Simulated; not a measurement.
## One crystal, many levels of theory: MoSeS (P-3m1)

What gap does each level of theory give for MoSeS (P-3m1), and in what time?

Calculated with an electronic-structure code; density functionals, hybrids and G0W0, plane waves, PAW.

## 1. Starting point

It takes space group P-3m1 (No. 164, trigonal). The conventional cell has a = 3.253 Å, b = 3.253 Å, c = 13.617 Å, α = 90.00°, β = 90.00°, γ = 120.00°. Nearest to Mo lie 3 S at 2.41 Å and 3 Se at 2.53 Å. Nearest to Se lie 3 Mo at 2.53 Å. S has 3 Mo at 2.41 Å nearest. Farther neighbours and most contacts between anions are not listed.

The cell and positions are those that the Materials Project relaxed with its own functionals (PBE, PBE+U or r2SCAN), kept fixed.

The logs state that the PAW files were generated under PBE.

## 2. r2SCAN on the 12×12×2 mesh

Levels along a band path and on the mesh show where this functional puts the band edges.

This step: DFT, r2SCAN, plane waves, PAW; PAW set soft_1.

Input file input.yaml:

```yaml
crystal:
  lattice:
    - [3.2525112014, 0.0, 0.0]
    - [-1.6262556007, 2.8167573265, 0.0]
    - [0.0, 0.0, 13.61727037]
  atoms:
    - { symbol: Mo, position: [0.0, 0.0, 0.25914775] }
    - { symbol: Mo, position: [0.0, 0.0, 0.74085225] }
    - { symbol: Se, position: [0.66666667, 0.33333333, 0.86488755] }
    - { symbol: Se, position: [0.33333333, 0.66666667, 0.13511245] }
    - { symbol: S, position: [0.33333333, 0.66666667, 0.3705878] }
    - { symbol: S, position: [0.66666667, 0.33333333, 0.6294122] }
kpoints:
  mp_grid: { grid: [12, 12, 2] }
  band_path:
    path:
      - [[0.0, 0.0, 0.0], [0.5, 0.0, 0.0], [0.33333333, 0.33333333, 0.0], [0.0, 0.0, 0.0], [0.0, 0.0, 0.5], [0.5, 0.0, 0.5], [0.33333333, 0.33333333, 0.5], [0.0, 0.0, 0.5]]
      - [[0.5, 0.0, 0.5], [0.5, 0.0, 0.0]]
      - [[0.33333333, 0.33333333, 0.5], [0.33333333, 0.33333333, 0.0]]
    npoints: 10
hamiltonian:
  xc: r2scan
  pseudopotentials: { kind: paw, paw: { folder: soft_1 } }
scf:
  occupations: { method: fermi_dirac, width: 0.02 }
  n_extra_bands: 6
output:
  eigenvalues: true
  forces: true
  stress: true
  write_density: true
  write_potential: true
  elf: true
  volumetric_format: npy
```

On the command line:

```
$ dft run input.yaml --threads 4 --pin off --max-ram 138240MiB --backend cuda --events-out ev --progress --plain --runs-dir out --devices 1 --max-vram 26GiB
```

Numbers of over 12 decimals in the logs are rounded to 6 here.

The log of the run:

```text
scf.n_extra_bands = 6 over 36 filled bands (N_el = 72.0): the run solves 42 bands
GPUs: using 1 of 1 available (devices: 1).
Engine: dft, x86_64-unknown-linux-gnu
Pseudopotentials: kind: paw
Pseudopotential: Mo, paw, valence charge 14, recommended cutoff 500 eV (meta_gga), soft_1/Mo.paw
Pseudopotential: Se, paw, valence charge 16, recommended cutoff 500 eV (meta_gga), soft_1/Se.paw
Pseudopotential: S, paw, valence charge 6, recommended cutoff 500 eV (meta_gga), soft_1/S.paw
Functional definition: r2SCAN
  parameter k0 = 0.174
  parameter k1 = 0.065
  parameter a1 = 4.9479
  exchange = r2scan_x(k0 = k0, k1 = k1, a1 = a1)
  correlation = r2scan_c
device memory: the entry about to start is reckoned to put 4.5 GiB on a device that reports 35.8 GiB free (of which the cap on the GPU budget leaves the run 26.0 GiB)
GPU FFT provider: cuFFT
GPU libraries: cuBLAS 13.8.2, cuFFT 12.4.0, cuSOLVER 12.3.4
Crystal: 6 atoms, lattice volume = 124.755 Å³
Basis set: ecut = 500 eV, 3151 PW (Γ), exchange–correlation on 96×96×400 points (64 copies of the dense FFT grid, shifted against one another)
Bands: 42, of which v1, the nominal top of the filled ones, is band 36 counted from 1 (35 counted from 0)
Symmetry: 12 space group operations
Space group: P-3m1 (ITA 164), of the structure as read, at distance tolerance 5.0e-5 Å
k-points: 38 of 288
Non-local potential: Mo, projectors of the file, l = 0: 3, l = 1: 2, l = 2: 2, l = 3: 1
Non-local potential: Se, projectors of the file, l = 0: 2, l = 1: 2, l = 2: 3, l = 3: 1
Non-local potential: S, projectors of the file, l = 0: 2, l = 1: 2, l = 2: 1
PAW form: soft (Blöchl's): semilocal exchange-correlation on the pseudo side does not see the compensation charge
PAW frozen core: Mo, regenerated for the run's functional (the file was generated under x = pbe(κ = 0.804, μ = 0.219515), c = pbe(β = 0.066725))
PAW frozen core: Se, regenerated for the run's functional (the file was generated under x = pbe(κ = 0.804, μ = 0.219515), c = pbe(β = 0.066725))
PAW frozen core: S, regenerated for the run's functional (the file was generated under x = pbe(κ = 0.804, μ = 0.219515), c = pbe(β = 0.066725))
PAW one-centre angular grid: Mo, 590 points (default); XC on 160 Gauss nodes
PAW one-centre angular grid: Se, 590 points (default); XC on 160 Gauss nodes
PAW one-centre angular grid: S, 302 points (default); XC on 160 Gauss nodes
Initial density: superposition of atomic densities (chi_scale 0.1, normalization cell, long waves kept (reshape's long-wave potential 0.43 eV rms))
Initial wavefunctions: pseudopotential atomic-orbital guess
GPU buffer pool allocated for 57600 grid points (all kernels)
GPU transforms: local potential and band sums: pruned to the plane-wave sphere, on 24×24×100
Functional: x = r2scan, c = r2scan; τ floored in thin density (d = 2e-4 eV/Å³)
SCF iter   1: F=—  HF=-22709.603596 eV  |F-HF|=—  |Δ(HF+E_count)|=         —  Δρ=5.07e-2  dr2=8.80e0  dr2_τ=1.63e-1  ethr=3.10e-3  ⟨swp⟩=9.0  Hψ=6697  notcnv=0
preconditioner: auto → Resta (q_TF=auto, 2.489 Å⁻¹)  ε∞=6.9  [insulator: Δε(μ)=0.953 eV  Ē_g=8.182 eV  σ=0.020 eV  W_gap=1.00  n_scr=40 (ndim 8)  ℏωp=19.9 eV  f_vac=0.084  D(μ)=0.00/eV (n_scr^D=0)  ε∞_Penn≈6.9]
SCF iter   2: F=—  HF=-22708.463956 eV  |F-HF|=—  |Δ(HF+E_count)|=    1.14e0  Δρ=2.53e-2  dr2=1.43e0  dr2_τ=7.44e-2  ethr=3.10e-3  ⟨swp⟩=3.1  Hψ=2886  notcnv=0  defer=19
SCF iter   3: F=—  HF=-22708.274952 eV  |F-HF|=—  |Δ(HF+E_count)|=   1.89e-1  Δρ=1.15e-2  dr2=2.35e-1  dr2_τ=1.01e-2  ethr=1.99e-3  ⟨swp⟩=2.5  Hψ=2325  notcnv=0  defer=19
SCF iter   4: F=—  HF=-22708.263746 eV  |F-HF|=—  |Δ(HF+E_count)|=   1.12e-2  Δρ=3.25e-3  dr2=3.86e-2  dr2_τ=2.21e-3  ethr=3.26e-4  ⟨swp⟩=3.2  Hψ=2815  notcnv=0  defer=19
SCF iter   5: F=—  HF=-22708.262180 eV  |F-HF|=—  |Δ(HF+E_count)|=   1.57e-3  Δρ=1.86e-3  dr2=8.75e-3  dr2_τ=6.92e-4  ethr=5.35e-5  ⟨swp⟩=3.2  Hψ=2432  notcnv=0  defer=38
SCF iter   6: F=—  HF=-22708.262528 eV  |F-HF|=—  |Δ(HF+E_count)|=   3.48e-4  Δρ=5.68e-4  dr2=1.09e-3  dr2_τ=4.71e-5  ethr=1.22e-5  ⟨swp⟩=2.2  Hψ=2355  notcnv=0  defer=38
SCF iter   7: F=—  HF=-22708.262528 eV  |F-HF|=—  |Δ(HF+E_count)|=   4.48e-7  Δρ=2.56e-4  dr2=1.33e-4  dr2_τ=4.06e-6  ethr=1.52e-6  ⟨swp⟩=2.0  Hψ=2850  notcnv=0  defer=38
SCF iter   8: F=—  HF=-22708.262504 eV  |F-HF|=—  |Δ(HF+E_count)|=   2.48e-5  Δρ=7.91e-5  dr2=1.33e-5  dr2_τ=3.45e-7  ethr=1.85e-7  ⟨swp⟩=2.0  Hψ=2839  notcnv=0  defer=38
SCF iter   9: F=—  HF=-22708.262587 eV  |F-HF|=—  |Δ(HF+E_count)|=   8.34e-5  Δρ=2.11e-5  dr2=7.82e-7  dr2_τ=1.83e-8  ethr=1.84e-8  ⟨swp⟩=2.0  Hψ=2259  notcnv=0  defer=38
SCF iter  10: F=-22708.262588 eV  HF=-22708.262588 eV  |F-HF|=1.75e-8  |Δ(HF+E_count)|=   6.79e-7  Δρ=5.26e-6  dr2=2.75e-8  dr2_τ=7.65e-10  ethr=1.39e-10  ⟨swp⟩=17.6  Hψ=17768  notcnv=0
SCF 1 converged in 10 iterations: F = -22708.262588 eV  dr2 = 2.75e-8
[...]
device memory: the entry about to start is reckoned to put 6.7 GiB on a device that reports 35.7 GiB free (of which the cap on the GPU budget leaves the run 26.0 GiB)
NSCF: frozen V_eff on 93 k-points, pencils in batches of 32, up to order 188
SCF converged after 10 iterations
Free energy (F): -22708.262588 eV
Harris-Foulkes:  -22708.262588 eV  (|F-HF|=1.75e-8)
Internal energy: -22708.262588 eV  (E = F + TS)
E sigma→0 (E₀):  -22708.262588 eV
Fermi energy:    10.442469 eV
--- Per-component energies (eV) ---
  E_band       = -1159.873564
  E_kinetic    = 1275.596232
  E_local      = -11355.297633  (includes V_loc(G=0)·N_el)
  E_nonlocal   = -344.221610
  E_hartree    = 5409.392515
  E_xc         = -672.148774
  E_vxc        = -864.188008  (∫ρ·V_xc dr)
  E_paw        = -11973.498310  (= ΣΔE_a)
  E_vpaw       = -741.374605  (= ΣTr[D̂ρ^β])
  E_aug_tail   = 0.000029  (compensation charges beyond the density's cutoff)
  E_vtau       = 50.829751  (kinetic-family band-sum trace: ∫τ·v_τ [+ j·A + Jᵃ·Aᵃ] dr)
  E_ewald      = -5043.893581
  E_core_change = -4.191456  (= ΣΔE_core)
  E_smearing   = -0.000000  (= −TS)
  E_closure    = -0.000000  (closes the sum)
  Σ components = -22708.262588   (vs F -22708.262588, Δ=0.00e0)
--- Forces (eV/Å), atoms counted from 1 ---
  atom   1  Mo    -0.00000000     0.00000000    -0.04694320
  atom   2  Mo     0.00000000    -0.00000000     0.04694320
  atom   3  Se    -0.00000000     0.00000000    -0.04083203
  atom   4  Se    -0.00000000    -0.00000000     0.04083203
  atom   5  S      0.00000000    -0.00000000     0.02478788
  atom   6  S      0.00000000     0.00000000    -0.02478788
  max |Σ_I F_I| component: 6.94e-18 eV/Å
--- Stress (GPa, compression-positive) ---
       -0.088835       0.000000       0.000000
       -0.000000      -0.088835      -0.000000
        0.000000      -0.000000      -0.119374
  P = ⅓ Tr σ = -0.0990 GPa (-0.990 kbar)
--- Band table (eV; the first three rows and the last of 38) ---
  k-point 0: bands = [... 32 lower, 8.0624, 8.2135, 9.1142, 9.9081, 12.3469, 12.3469, 12.4052, 12.4052, ... 2 higher]
  k-point 1: bands = [... 32 lower, 8.0621, 8.0621, 9.4133, 9.8180, 12.3598, 12.3598, 12.3890, 12.3890, ... 2 higher]
  k-point 2: bands = [... 32 lower, 8.0555, 8.5649, 9.1133, 9.7830, 12.1931, 12.2420, 12.3070, 12.4433, ... 2 higher]
  k-point 37: bands = [... 32 lower, 7.1824, 7.1824, 9.3844, 9.3844, 11.0131, 11.0275, 12.3675, 12.3675, ... 2 higher]
```

Run time: 7.7 s. Hardware: 1 × NVIDIA H100 80GB HBM3 (shared by 3 runs) with 4 threads of AMD EPYC 7R13 (Zen 3), shared host; peak memory 1.2 GiB.

Reading the cycles: dr2 is the Hartree energy of the density residual (eV), the measure of convergence; HF is the Harris–Foulkes estimate of the energy, which meets the free energy F at convergence.

This step gave:

```yaml
pressure: -0.09901 GPa
filled_bands: 36
gap: 1.104 eV
valence_top_at: Γ
conduction_bottom_at: K
least_direct_gap: 1.629 eV
```

Over mesh and path the gap is 1.104 eV, from k = Γ to k = (0.333, 0.333, 0.000). The least direct gap found is 1.629 eV, at k = (0.333, 0.333, 0.500).

## 3. r2SCAN+SOC on the 12×12×2 mesh

This run has two-component orbitals with spin-orbit coupling.

This step: DFT, r2SCAN with spin-orbit coupling, plane waves, PAW; PAW set soft_1.

Input file input.yaml:

```yaml
crystal:
  lattice:
    - [3.2525112014, 0.0, 0.0]
    - [-1.6262556007, 2.8167573265, 0.0]
    - [0.0, 0.0, 13.61727037]
  atoms:
    - { symbol: Mo, position: [0.0, 0.0, 0.25914775] }
    - { symbol: Mo, position: [0.0, 0.0, 0.74085225] }
    - { symbol: Se, position: [0.66666667, 0.33333333, 0.86488755] }
    - { symbol: Se, position: [0.33333333, 0.66666667, 0.13511245] }
    - { symbol: S, position: [0.33333333, 0.66666667, 0.3705878] }
    - { symbol: S, position: [0.66666667, 0.33333333, 0.6294122] }
kpoints:
  mp_grid: { grid: [12, 12, 2] }
  band_path:
    path:
      - [0.0, 0.0, 0.0]
      - [0.5, 0.0, 0.0]
      - [0.33333333, 0.33333333, 0.0]
      - [0.0, 0.0, 0.5]
      - [0.5, 0.0, 0.5]
      - [0.33333333, 0.33333333, 0.5]
    npoints: 1
hamiltonian:
  xc: r2scan
  pseudopotentials: { kind: paw_fr, paw: { folder: soft_1 } }
scf:
  occupations: { method: fermi_dirac, width: 0.02 }
  n_extra_bands: 12
magnetization:
  noncollinear: true
  spin_orbit: true
output:
  eigenvalues: true
  forces: true
  stress: true
```

The log of the run:

```text
[...]
GPUs: using 1 of 1 available (devices: 1).
[...]
non-collinear run that drives no moment, with spin-orbit: no starting moment large enough to seed its density (crystal.atoms[].spin), no starting occupations that ask for one, no magnetisation constraint and no magnetic field, so the semilocal B_xc is pinned to zero
[...]
GPU FFT provider: cuFFT
GPU libraries: cuBLAS 13.8.2, cuFFT 12.4.0, cuSOLVER 12.3.4
Crystal: 6 atoms, lattice volume = 124.755 Å³
Basis set: ecut = 500 eV, 3151 PW (Γ), exchange–correlation on 96×96×400 points (64 copies of the dense FFT grid, shifted against one another)
Bands: 84, of which v1, the nominal top of the filled ones, is band 72 counted from 1 (71 counted from 0)
Symmetry: 12 space group operations + 12 with time reversal
[...]
k-points: 38 of 288
[...]
atom   2  Mo     0.00000000    -0.00000000     0.04336031
  atom   3  Se     0.00000000     0.00000000    -0.03641658
  atom   4  Se     0.00000000    -0.00000000     0.03641658
  atom   5  S     -0.00000000    -0.00000000     0.02552600
  atom   6  S     -0.00000000     0.00000000    -0.02552600
  max |Σ_I F_I| component: 8.10e-18 eV/Å
--- Stress (GPa, compression-positive) ---
       -0.074228      -0.000000       0.000000
       -0.000000      -0.074228      -0.000000
       -0.000000      -0.000000      -0.098880
  P = ⅓ Tr σ = -0.0824 GPa (-0.824 kbar)
--- Band table (eV; the first three rows and the last of 38) ---
  k-point 0: bands = [... 68 lower, 9.1225, 9.1225, 9.9146, 9.9146, 12.2814, 12.2814, 12.3403, 12.3403, ... 8 higher]
  k-point 1: bands = [... 68 lower, 9.4236, 9.4236, 9.8225, 9.8225, 12.3029, 12.3029, 12.3143, 12.3143, ... 8 higher]
  k-point 2: bands = [... 68 lower, 9.1204, 9.1204, 9.7885, 9.7885, 12.1651, 12.1651, 12.2277, 12.2277, ... 8 higher]
  k-point 37: bands = [... 68 lower, 9.3017, 9.3017, 9.4736, 9.4736, 11.0104, 11.0104, 11.0302, 11.0302, ... 8 higher]
[key lines of the parts left out:]
SCF converged after 11 iterations
Magnetization: |M| = 0.0000 μB,  M = (+0.0000, +0.0000, +0.0000) μB
Free energy (F): -22689.627648 eV
Fermi energy:    10.445151 eV
```

It took 13 s on 1 × NVIDIA H100 80GB HBM3 (shared by 3 runs) with 4 threads; peak memory 1.3 GiB.

Numbers from this step:

```yaml
pressure: -0.08245 GPa
gap: 1.094 eV
valence_top_at: Γ
conduction_bottom_at: K
least_direct_gap: 1.537 eV
```

Over mesh and listed points the gap is 1.094 eV, from k = Γ to k = (0.333, 0.333, 0.000). The least direct gap found is 1.537 eV, at k = (0.333, 0.333, 0.500). r2SCAN+SOC against r2SCAN: 1.094 − 1.104 = −0.010 eV, with the same mesh, set of files (read in its fully relativistic form for the spin-orbit run) and cutoff, and both edges at the same k points. The spin-orbit run sees mesh and listed points alone, so its gap is an upper bound: the coupling can move an edge off these points, and the change over the zone, its sign included where it is small, is not known.

## 4. HSE06 on the 6×6×2 mesh

HSE06 mixes in a quarter of exact exchange at short range.

This step: DFT, HSE06, plane waves, PAW; PAW set soft_1.

input.yaml, as its differences from that of step 3:

```diff
@@ -13,3 +13,3 @@
 kpoints:
-  mp_grid: { grid: [12, 12, 2] }
+  mp_grid: { grid: [6, 6, 2] }
   band_path:
@@ -24,13 +24,8 @@
 hamiltonian:
-  xc: r2scan
-  pseudopotentials: { kind: paw_fr, paw: { folder: soft_1 } }
+  xc: hse06
+  pseudopotentials: { kind: paw, paw: { folder: soft_1 } }
 scf:
-  occupations: { method: fermi_dirac, width: 0.02 }
-  n_extra_bands: 12
-magnetization:
-  noncollinear: true
-  spin_orbit: true
+  occupations: { method: fixed }
+  n_extra_bands: 6
 output:
   eigenvalues: true
-  forces: true
-  stress: true
```

The log of the run:

```text
[...]
GPUs: using 1 of 1 available (devices: 1).
[...]
davidson cushion auto → on  (no smearing: the cushion is to keep the highest requested band from converging to the state above it; pin scf.eigensolver.cushion to override)
[...]
GPU FFT provider: cuFFT
GPU libraries: cuBLAS 13.8.2, cuFFT 12.4.0, cuSOLVER 12.3.4
Crystal: 6 atoms, lattice volume = 124.755 Å³
Basis set: ecut = 420 eV, 2481 PW (Γ)
[...]
Fermi energy:    9.654080 eV
[...]
--- Band table (eV; the first three rows and the last of 14) ---
  k-point 0: bands = [... 32 lower, 7.7781, 7.8517, 8.8203, 9.6541, 12.6736, 12.6736, 12.7377, 12.7377, ... 2 higher]
  k-point 1: bands = [... 32 lower, 7.7775, 7.7775, 9.1443, 9.5517, 12.6875, 12.6875, 12.7200, 12.7200, ... 2 higher]
  k-point 2: bands = [... 32 lower, 7.5806, 8.2570, 8.6808, 9.0900, 11.7991, 12.2635, 12.3529, 12.4643, ... 2 higher]
  k-point 13: bands = [... 32 lower, 6.7372, 6.7372, 9.1859, 9.1859, 11.1626, 11.1769, 12.6826, 12.6826, ... 2 higher]
[key lines of the parts left out:]
Free energy (F): -22666.985841 eV
```

The job ended after 24 s (1 × NVIDIA H100 80GB HBM3 (shared by 3 runs) with 4 threads; peak memory 1.4 GiB; 48 s of CPU time).

This step gave:

* gap: 1.507 eV
* valence top at: Γ
* conduction bottom at: K
* least direct gap: 1.977 eV
* exact-exchange fraction: 0.25

Over mesh and listed points the gap is 1.507 eV, from k = Γ to k = (0.333, 0.333, 0.000). The least direct gap found is 1.977 eV, at k = (0.333, 0.333, 0.500). HSE06 against r2SCAN: 1.507 − 1.104 = +0.403 eV. The runs also differ in mesh (12×12×2 and 6×6×2) and plane-wave cutoff (500 eV and 420 eV), so how much of this comes from the functional alone is not known. The program's warnings for this run: metallic iterate.

## 5. HSE06+SOC on the 6×6×2 mesh

This step: DFT, HSE06 with spin-orbit coupling, plane waves, PAW; PAW set soft_1.

input.yaml, as its differences from that of step 4:

```diff
@@ -25,6 +25,9 @@
   xc: hse06
-  pseudopotentials: { kind: paw, paw: { folder: soft_1 } }
+  pseudopotentials: { kind: paw_fr, paw: { folder: soft_1 } }
 scf:
   occupations: { method: fixed }
-  n_extra_bands: 6
+  n_extra_bands: 12
+magnetization:
+  noncollinear: true
+  spin_orbit: true
 output:
```

The log of the run:

```text
[...]
GPUs: using 1 of 1 available (devices: 1).
[...]
GPU FFT provider: cuFFT
GPU libraries: cuBLAS 13.8.2, cuFFT 12.4.0, cuSOLVER 12.3.4
Crystal: 6 atoms, lattice volume = 124.755 Å³
Basis set: ecut = 420 eV, 2481 PW (Γ)
Bands: 84, of which v1, the nominal top of the filled ones, is band 72 counted from 1 (71 counted from 0)
Symmetry: 12 space group operations + 12 with time reversal
[...]
--- Band table (eV; the first three rows and the last of 14) ---
  k-point 0: bands = [... 68 lower, 8.8332, 8.8332, 9.6637, 9.6637, 12.5984, 12.5984, 12.6632, 12.6632, ... 8 higher]
  k-point 1: bands = [... 68 lower, 9.1596, 9.1596, 9.5586, 9.5586, 12.6221, 12.6221, 12.6344, 12.6344, ... 8 higher]
  k-point 2: bands = [... 68 lower, 8.6881, 8.6881, 9.0957, 9.0957, 11.8003, 11.8003, 12.2565, 12.2565, ... 8 higher]
  k-point 13: bands = [... 68 lower, 9.0792, 9.0792, 9.3027, 9.3027, 11.1518, 11.1518, 11.1872, 11.1872, ... 8 higher]
[key lines of the parts left out:]
Magnetization: |M| = 0.0000 μB,  M = (+0.0000, +0.0000, +0.0000) μB
Free energy (F): -22663.298726 eV
Fermi energy:    9.663729 eV
```

It took 71 s on 1 × NVIDIA H100 80GB HBM3 (shared by 3 runs) with 4 threads; peak memory 2.7 GiB; 3.4 min of CPU time.

Numbers from this step:

```yaml
gap: 1.487 eV
valence_top_at: Γ
conduction_bottom_at: K
least_direct_gap: 1.849 eV
exact_exchange_fraction: 0.25
```

Over mesh and listed points the gap is 1.487 eV, from k = Γ to k = (0.333, 0.333, 0.000). The least direct gap found is 1.849 eV, at k = (0.333, 0.333, 0.500). HSE06+SOC against HSE06: 1.487 − 1.507 = −0.020 eV, with the same mesh, set of files (read in its fully relativistic form for the spin-orbit run) and cutoff, and both edges at the same k points. The spin-orbit run sees mesh and listed points alone, so its gap is an upper bound: the coupling can move an edge off these points, and the change over the zone, its sign included where it is small, is not known. The program's warnings for this run: metallic iterate.

(Part 1 of 2 ends here.)

[Paths, hosts, dates, memory and timing lines, banners, echoed tables and standing remarks are left out of the program output.]

[Logs are printed without paths, hosts, clocks, repeated set-up lines and the standing remarks that a program may print on its own settings, such as how far it seeks lower states.]

[Runs of the session that timed out or met a known fault of the program may be left out.]

[Cells called generated may have been cut or substituted from an entry of the Crystallography Open Database or the Materials Project.]

[Hosts, paths, dates, database ids (printed as entryN), source tags and the programs' standing remarks are cut or masked in the printed files.]

[Where an RPA ε∞ is given, it is that of the G0W0 mesh and is not shown converged in it. Names of k-points follow the symmetry that the program found, which can be lower than the space group named. Band edges on a path are those of the sampled points; other points can move an edge, and change direct to indirect where valleys lie close.]

[Hybrid gaps are those of their k-mesh and are not shown converged in it.]
